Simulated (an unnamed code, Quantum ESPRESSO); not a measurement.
# Evanescent states of CsPbBr3, cubic perovskite type, lattice constant set to 5.88 Å, part 4 of 4

Aim: how fast states decay in the gap of CsPbBr3, cubic perovskite type, lattice constant set to 5.88 Å.

Quantum ESPRESSO 7.5; plane-wave DFT, PBE, GBRV ultrasoft pseudopotentials; cross-check by the unnamed code with PAW datasets.

So far. Step 2 (SCF with pw.x): The run needed 8 iterations to bring the estimated error under 1e-09 Ry.

## (5) Cross-check with the unnamed code

As a check, the same structure is run in the unnamed code.

Level of this step: plane-wave DFT, PBE, unnamed-code PAW (unnamed code).

input.yaml

```yaml
crystal:
  lattice:
    - [5.88, 0.0, 0.0]
    - [0.0, 5.88, 0.0]
    - [0.0, 0.0, 5.88]
  atoms:
    - { symbol: Cs, position: [0.0, 0.0, 0.0] }
    - { symbol: Br, position: [0.5, 0.5, 0.0] }
    - { symbol: Pb, position: [0.5, 0.5, 0.5] }
    - { symbol: Br, position: [0.5, 0.0, 0.5] }
    - { symbol: Br, position: [0.0, 0.5, 0.5] }
kpoints:
  mp_grid: { grid: [6, 6, 6] }
hamiltonian:
  xc: pbe
scf:
  occupations: { method: fixed }
  convergence: { dr2_threshold: 1.0e-09 }
output:
  transmission:
    leads: [[0, 0]]
    kpoints: [[0, 0], [0.5, 0], [0.5, 0.5], [0.25, 0]]
    e_range: [-1.92, 4.48]
    de: 0.16
```

On the command line:

```bash
> dft run input.yaml --threads 2 --pin off --max-ram 4096MiB --backend cpu --events-out ev --progress --plain --runs-dir out
```

Numbers of over 12 decimals in the logs are rounded to 6 here.

Output:

```text
Engine: dft, aarch64-unknown-linux-gnu
Pseudopotentials: kind: paw
Pseudopotential: Cs, paw, valence charge 9, recommended cutoff 420 eV (normal), Cs.paw
Pseudopotential: Br, paw, valence charge 7, recommended cutoff 420 eV (normal), Br.paw
Pseudopotential: Pb, paw, valence charge 14, recommended cutoff 420 eV (normal), Pb.paw
Functional definition: PBE
  parameter kappa = 0.804
  parameter beta = 0.066725
  exchange = pbe_x(kappa = kappa, mu = beta*pi^2/3)
  correlation = pbe_c(beta = beta)
Crystal: 5 atoms, lattice volume = 203.297 Å³
Basis set: ecut = 420 eV, 3911 PW (Γ)
Bands: 27, of which v1, the nominal top of the filled ones, is band 22 counted from 1 (21 counted from 0)
Symmetry: 48 space group operations
Space group: Pm-3m (ITA 221), of the structure as read, at distance tolerance 5.9e-5 Å
k-points: 20 of 216
Non-local potential: Cs, projectors of the file, l = 0: 3, l = 1: 2, l = 2: 2, l = 3: 2
Non-local potential: Br, projectors of the file, l = 0: 2, l = 1: 2, l = 2: 2
Non-local potential: Pb, projectors of the file, l = 0: 2, l = 1: 2, l = 2: 2, l = 3: 2
PAW form: soft (Blöchl's): semilocal exchange-correlation on the pseudo side does not see the compensation charge
PAW one-centre angular grid: Cs, 194 points (default); XC on 64 Gauss nodes
PAW one-centre angular grid: Br, 110 points (default); XC on 64 Gauss nodes
PAW one-centre angular grid: Pb, 590 points (default); XC on 64 Gauss nodes
Initial density: superposition of atomic densities (neutral atoms: chi_scale 0, normalization atom), corrected by the library's trained network
Initial wavefunctions: pseudopotential atomic-orbital guess
Functional: x = pbe(κ = 0.804, μ = 0.219515), c = pbe(β = 0.066725)
SCF iter   1: F=—  HF=-25933.225307 eV  |F-HF|=—  |Δ(HF+E_count)|=         —  Δρ=4.41e-4  dr2=4.32e-4  ethr=1.77e-3  ⟨swp⟩=5.1  Hψ=2266  notcnv=0  defer=46
preconditioner: auto → Resta (q_TF=auto, 2.114 Å⁻¹)  ε∞=2.7  [insulator: Δε(μ)=1.557 eV  Ē_g=12.812 eV  n_scr=26 (ndim 8)  ℏωp=16.9 eV  f_vac=0.046  ε∞_Penn≈2.7]
SCF iter   2: F=—  HF=-25933.225042 eV  |F-HF|=—  |Δ(HF+E_count)|=   2.65e-4  Δρ=2.08e-4  dr2=1.03e-4  ethr=9.82e-7  ⟨swp⟩=3.0  Hψ=1612  notcnv=0  defer=57
SCF iter   3: F=—  HF=-25933.225119 eV  |F-HF|=—  |Δ(HF+E_count)|=   7.71e-5  Δρ=8.95e-5  dr2=1.74e-5  ethr=2.35e-7  ⟨swp⟩=2.1  Hψ=924  notcnv=0  defer=57
SCF iter   4: F=—  HF=-25933.225158 eV  |F-HF|=—  |Δ(HF+E_count)|=   3.84e-5  Δρ=3.16e-5  dr2=3.05e-6  ethr=3.95e-8  ⟨swp⟩=2.1  Hψ=804  notcnv=0  defer=52
SCF iter   5: F=—  HF=-25933.225164 eV  |F-HF|=—  |Δ(HF+E_count)|=   5.86e-6  Δρ=8.32e-6  dr2=2.03e-7  ethr=6.94e-9  ⟨swp⟩=2.0  Hψ=916  notcnv=0  defer=41
SCF iter   6: F=—  HF=-25933.225164 eV  |F-HF|=—  |Δ(HF+E_count)|=   1.47e-7  Δρ=1.13e-6  dr2=3.13e-9  ethr=4.61e-10  ⟨swp⟩=2.0  Hψ=938  notcnv=0  defer=42
SCF iter   7: F=-25933.225164 eV  HF=-25933.225164 eV  |F-HF|=4.37e-11  |Δ(HF+E_count)|=   5.89e-9  Δρ=3.04e-7  dr2=2.01e-10  ethr=2.27e-12  ⟨swp⟩=12.4  Hψ=2777  notcnv=0
SCF 1 converged in 7 iterations: F = -25933.225164 eV  dr2 = 2.01e-10
  greatest PAW one-centre occupation: 0.982 electrons in one spin orbital (limit 2), on the Pb atom at site 2 (counted from 0), in its partial waves of l = 2
transmission: 12 of 48 steps passed
transmission: 24 of 48 steps passed
transmission: 36 of 48 steps passed
transmission: 48 of 48 steps passed
SCF converged after 7 iterations
Free energy (F): -25933.225164 eV
Harris-Foulkes:  -25933.225164 eV  (|F-HF|=4.37e-11)
Internal energy: -25933.225164 eV  (E = F + TS)
E sigma→0 (E₀):  -25933.225164 eV
Fermi energy:    3.773340 eV
--- Per-component energies (eV) ---
  E_band       = -242.066175
  E_kinetic    = 829.941452
  E_local      = -2665.378084  (includes V_loc(G=0)·N_el)
  E_nonlocal   = 591.164276
  E_hartree    = 979.236453
  E_xc         = -1189.837556
  E_vxc        = -570.835668  (∫ρ·V_xc dr)
  E_paw        = -22209.471293  (= ΣΔE_a)
  E_vpaw       = -385.431557  (= ΣTr[D̂ρ^β])
  E_aug_tail   = 0.000046  (compensation charges beyond the density's cutoff)
  E_ewald      = -2268.880458
  E_smearing   = -0.000000  (= −TS)
  E_closure    = -0.000000  (closes the sum)
  Σ components = -25933.225164   (vs F -25933.225164, Δ=0.00e0)
--- Band table (eV; the first three rows and the last of 20) ---
  k-point 0: bands = [... 18 lower, 1.6146, 1.7316, 1.7316, 1.7316, 6.7816, 7.8783, 7.8783, 8.6320, ... 1 higher]
  k-point 1: bands = [... 18 lower, 1.5834, 1.7005, 1.7005, 1.7194, 7.0525, 8.0432, 8.0876, 8.7220, ... 1 higher]
  k-point 2: bands = [... 18 lower, 1.5179, 1.6479, 1.6479, 1.9227, 7.2146, 7.7808, 8.4831, 8.5807, ... 1 higher]
  k-point 19: bands = [... 18 lower, 2.0982, 2.0982, 2.0982, 3.7733, 5.3224, 5.3224, 5.3224, 8.2748, ... 1 higher]
--- Transmission ---
  basis      : 293 plane waves across, 12 finite elements along
  points     : 4, as listed
  energies   : 41 from -1.920000 to 4.480000 eV about the Fermi level, 0.160000 eV apart; the leads are filled to 0.774530 eV, and channels, transmission and decay are at 0.800000 eV
  crystal 0  : Cs1Br3Pb1, at the sites [0, 0], period 5.8800 Å: whole cells are its period
    offset         : up to 0.0000 Å between an atom of the period and one for which it stands
    channels       : 0.000000e0 a spin
    conductance    : none, the energies end too early or step too widely for 300 K: set another output.transmission.e_range or a lower de, or, where they end at an eighth of basis.ecutwfc, a higher one
    slowest decay  : 0.0983 /Å at (0.5000, 0.5000)
```

The job ended after 4.2 min (2 threads of Arm Neoverse N1, shared host; peak memory 1 GiB; 6.9 min of CPU time).

Numbers from this step:

```
free energy                                      : -25933.2252 eV
gap by band count                                : 1.549 eV
symmetry operations                              : 48
slowest decay at the grid energy nearest mid-gap : 0.0983 Å⁻¹
peak of the smallest κ at the zone centre        : 0.1827 Å⁻¹
peak of the smallest κ at (1/2, 0)               : 0.1490 Å⁻¹
peak of the smallest κ at (1/2, 1/2)             : 0.09952 Å⁻¹
peak of the smallest κ at (1/4, 0)               : 0.1703 Å⁻¹
valence top, on the run's zero                   : 3.773 eV
```

K across = (0, 0) in the cell's reciprocal vectors; values within 0.0025 1/Å of each other count once, columns are sorted by size at each energy, a dash where no further value was kept. Im kz of the slowest decaying states against energy, zero at the highest filled level of the SCF mesh:

```
energy (eV)  decay 1 (Å⁻¹)  decay 2 (Å⁻¹)  decay 3 (Å⁻¹)
      -1.92          0.249          0.276          0.362
      -1.76          0.321          0.371          0.424
      -1.60          0.362          0.428          0.464
      -1.44          0.389          0.468          0.492
      -1.28         0.0817          0.409          0.498
      -1.12          0.111          0.423          0.521
      -0.96          0.131          0.433          0.539
      -0.64          0.156          0.446          0.554
      -0.48          0.165          0.448          0.558
      -0.32          0.171          0.449          0.560
      -0.16          0.176          0.449          0.561
       0.00          0.180          0.447          0.560
       0.16          0.182          0.443          0.558
       0.32          0.183          0.439          0.556
       0.48          0.183          0.433          0.552
       0.64          0.181          0.426          0.547
       0.80          0.179          0.417          0.541
       0.96          0.176          0.408          0.535
       1.12          0.172          0.397          0.528
       1.44          0.159          0.371          0.510
       1.60          0.151          0.356          0.500
       1.76          0.141          0.340          0.489
       1.92          0.130          0.321          0.477
       2.08          0.115          0.300          0.464
       2.24         0.0968          0.276          0.450
       2.40         0.0719          0.248          0.435
       2.56         0.0248          0.216          0.418
       2.72          0.175          0.400          0.465
       2.88          0.118          0.381          0.440
       3.04          0.359          0.413          0.476
       3.20          0.335          0.384          0.460
       3.52          0.275          0.314          0.423
       3.68        0.00584          0.238          0.270
       3.84         0.0229          0.190          0.216
       4.00          0.122          0.138          0.353
       4.16          0.323          0.477          0.767
       4.32          0.289          0.421          0.747
       4.48         0.0102         0.0427          0.247
```

K across = (0, 0) in the cell's reciprocal vectors. Table of Re kz of states that move upwards by energy, zero at the highest filled level of the SCF mesh:

```
energy (eV)  channel 1 (Å⁻¹)  channel 2 (Å⁻¹)  channel 3 (Å⁻¹)  channel 4 (Å⁻¹)
      -1.92            0.328                -                -                -
      -1.44            0.515                -                -                -
      -0.96                -                -                -                -
      -0.48                -                -                -                -
      -0.16                -                -                -                -
       0.00                -                -                -                -
       0.32                -                -                -                -
       0.80                -                -                -                -
       1.28                -                -                -                -
       1.76                -                -                -                -
       2.24                -                -                -                -
       2.72           -0.469                -                -                -
       3.04           -0.411           0.0597                -                -
       3.52           -0.346            0.252                -                -
       4.00           -0.307            0.354                -                -
       4.48            0.244                -                -                -
```

K across = (1/2, 0) in the cell's reciprocal vectors; values within 0.0025 1/Å of each other count once, columns are sorted by size at each energy, a dash where no further value was kept. The Im kz of the slowest decaying states by energy, zero at the highest filled level of the SCF mesh:

```
energy (eV)  decay 1 (Å⁻¹)  decay 2 (Å⁻¹)  decay 3 (Å⁻¹)
      -1.92          0.312          0.316          0.496
      -1.76          0.385          0.391          0.462
      -1.60          0.157          0.331          0.438
      -1.44         0.0622          0.254          0.478
      -1.28          0.312          0.512          0.638
      -1.12          0.353          0.540          0.654
      -0.96          0.383          0.565          0.666
      -0.64         0.0546          0.422          0.605
      -0.48         0.0953          0.435          0.622
      -0.32          0.116          0.443          0.638
      -0.16          0.130          0.448          0.652
       0.00          0.139          0.449          0.656
       0.16          0.145          0.448          0.648
       0.32          0.148          0.444          0.640
       0.48          0.149          0.438          0.631
       0.64          0.148          0.429          0.622
       0.80          0.146          0.418          0.613
       0.96          0.142          0.403          0.603
       1.12          0.137          0.385          0.592
       1.44          0.119          0.336          0.569
       1.60          0.107          0.303          0.556
       1.76         0.0901          0.259          0.543
       1.92         0.0670          0.195          0.529
       2.08         0.0211         0.0633          0.514
       2.24          0.498          0.639          0.674
       2.40          0.481          0.630          0.660
       2.56          0.463          0.619          0.645
       2.72          0.174          0.442          0.608
       2.88          0.247          0.419          0.595
       3.04          0.302          0.388          0.582
       3.20          0.351          0.568          0.580
       3.52          0.351          0.536          0.542
       3.68          0.348          0.502          0.519
       3.84          0.318          0.371          0.458
       4.00          0.262          0.413          0.475
       4.16          0.208          0.403          0.449
       4.32          0.138          0.390          0.420
       4.48          0.373          0.386          0.403
```

K across = (1/2, 1/2) in the cell's reciprocal vectors; values within 0.0025 1/Å of each other count once, columns are sorted by size at each energy, a dash where no further value was kept. Im kz of the slowest decaying states against energy, zero at the highest filled level of the SCF mesh:

```
energy (eV)  decay 1 (Å⁻¹)  decay 2 (Å⁻¹)  decay 3 (Å⁻¹)
      -1.92          0.142          0.497          0.767
      -1.76          0.172          0.517          0.566
      -1.44          0.215          0.227          0.546
      -1.28          0.260          0.266          0.557
      -0.96          0.327          0.384          0.493
      -0.80          0.270          0.345          0.503
      -0.64          0.359          0.585          0.598
      -0.32          0.373          0.591          0.691
      -0.16          0.374          0.592          0.714
       0.00        0.00124          0.373          0.593
       0.32         0.0878          0.361          0.591
       0.48         0.0965          0.350          0.589
       0.80         0.0983          0.316          0.582
       0.96         0.0933          0.292          0.577
       1.12         0.0844          0.259          0.572
       1.44         0.0467          0.143          0.558
       1.60          0.550          0.718          0.797
       1.76          0.541          0.708          0.784
       2.08          0.520          0.686          0.755
       2.24          0.170          0.508          0.673
       2.56          0.286          0.481          0.645
       2.72          0.323          0.466          0.629
       2.88          0.354          0.449          0.613
       3.20          0.408          0.411          0.576
       3.36          0.388          0.434          0.556
       3.52          0.364          0.467          0.535
       3.84          0.305          0.488          0.511
       4.00          0.268          0.461          0.507
       4.32          0.165          0.402          0.456
       4.48         0.0574          0.367          0.416
```

K across = (1/4, 0) in the cell's reciprocal vectors; values within 0.0025 1/Å of each other count once, columns are sorted by size at each energy, a dash where no further value was kept. Im kz of the slowest decaying states against energy, zero at the highest filled level of the SCF mesh:

```
energy (eV)  decay 1 (Å⁻¹)  decay 2 (Å⁻¹)  decay 3 (Å⁻¹)
      -1.92          0.276          0.297          0.481
      -1.76          0.339          0.379          0.545
      -1.44          0.473          0.616          0.626
      -1.28          0.505          0.513          0.641
      -0.96          0.106          0.551          0.571
      -0.80          0.126          0.568          0.592
      -0.64          0.139          0.582          0.609
      -0.32          0.157          0.602          0.631
      -0.16          0.163          0.609          0.638
       0.00          0.167          0.615          0.629
       0.32          0.170          0.601          0.622
       0.48          0.170          0.588          0.623
       0.80          0.166          0.562          0.622
       0.96          0.162          0.550          0.621
       1.12          0.157          0.536          0.618
       1.44          0.142          0.508          0.610
       1.60          0.132          0.493          0.604
       1.76          0.120          0.477          0.598
       2.08         0.0836          0.441          0.575
       2.24         0.0526          0.421          0.559
       2.56          0.375          0.523          0.546
       2.72          0.348          0.504          0.533
       2.88          0.318          0.484          0.520
       3.20          0.241          0.438          0.447
       3.36          0.185          0.391          0.413
       3.52         0.0940          0.321          0.385
       3.84         0.0203          0.319          0.414
       4.00         0.0937          0.279          0.390
       4.32         0.0728          0.160          0.257
       4.48         0.0581          0.138          0.317
```

## (6) A check by hand

T falls as exp(−2κd). With κ = 0.099 1/Å, 10 Å of barrier pass exp(−2 × 0.099 × 10) = 0.14 of that channel, interfaces aside.

## (7) Outcome

| Item | Value |
| --- | --- |
| gap on the SCF mesh | 1.56 eV |
| smallest κ at mid-gap among the four k points, at (1/2, 1/2) | 0.099 Å⁻¹ |
| peak of the smallest κ in the stop band at the zone centre | 0.183 Å⁻¹ |
| peak of the smallest κ in the stop band at (1/2, 0) | 0.149 Å⁻¹ |
| peak of the smallest κ in the stop band at (1/2, 1/2) | 0.100 Å⁻¹ |
| peak of the smallest κ in the stop band at (1/4, 0) | 0.171 Å⁻¹ |
| energy of the peak at the zone centre, over the highest filled level | 0.32 eV |
| peak at the zone centre by the unnamed code | 0.183 Å⁻¹ |

What this shows: With a gap of 1.56 eV on the mesh, the smallest κ at mid-gap among the four k points, at (1/2, 1/2) is 0.099 Å⁻¹ (PBE, GBRV ultrasoft). For a barrier with the Fermi level at mid-gap the slowest state found, at (1/2, 1/2), loses a factor of ten in probability every 12 Å or so. Stop bands away from the zone centre are mostly wider than the gap, so their peaks can lie above the conduction bottom. At the zone centre pwcond's peak is 0.183 and the unnamed code's 0.183 1/Å, 0 % apart. A semilocal gap is too small, often by a third to a half and by more in narrow-gap crystals, so real barriers decay faster. Spin-orbit coupling is left out; depending on the atoms that carry the levels of interest, it can split and shift them by tenths of an eV to an eV or more.

[Logs are printed without paths, hosts, clocks, repeated set-up lines and the standing remarks that a program may print on its own settings, such as how far it seeks lower states.]

[Hosts, paths, dates, database ids (printed as entryN), source tags and the programs' standing remarks are cut or masked in the printed files.]

[Maps of the electrostatic potential energy from the unnamed code leave out the sawtooth potential of an applied field or a dipole correction, so their vacuum need not be flat; planar profiles and work functions include it.]
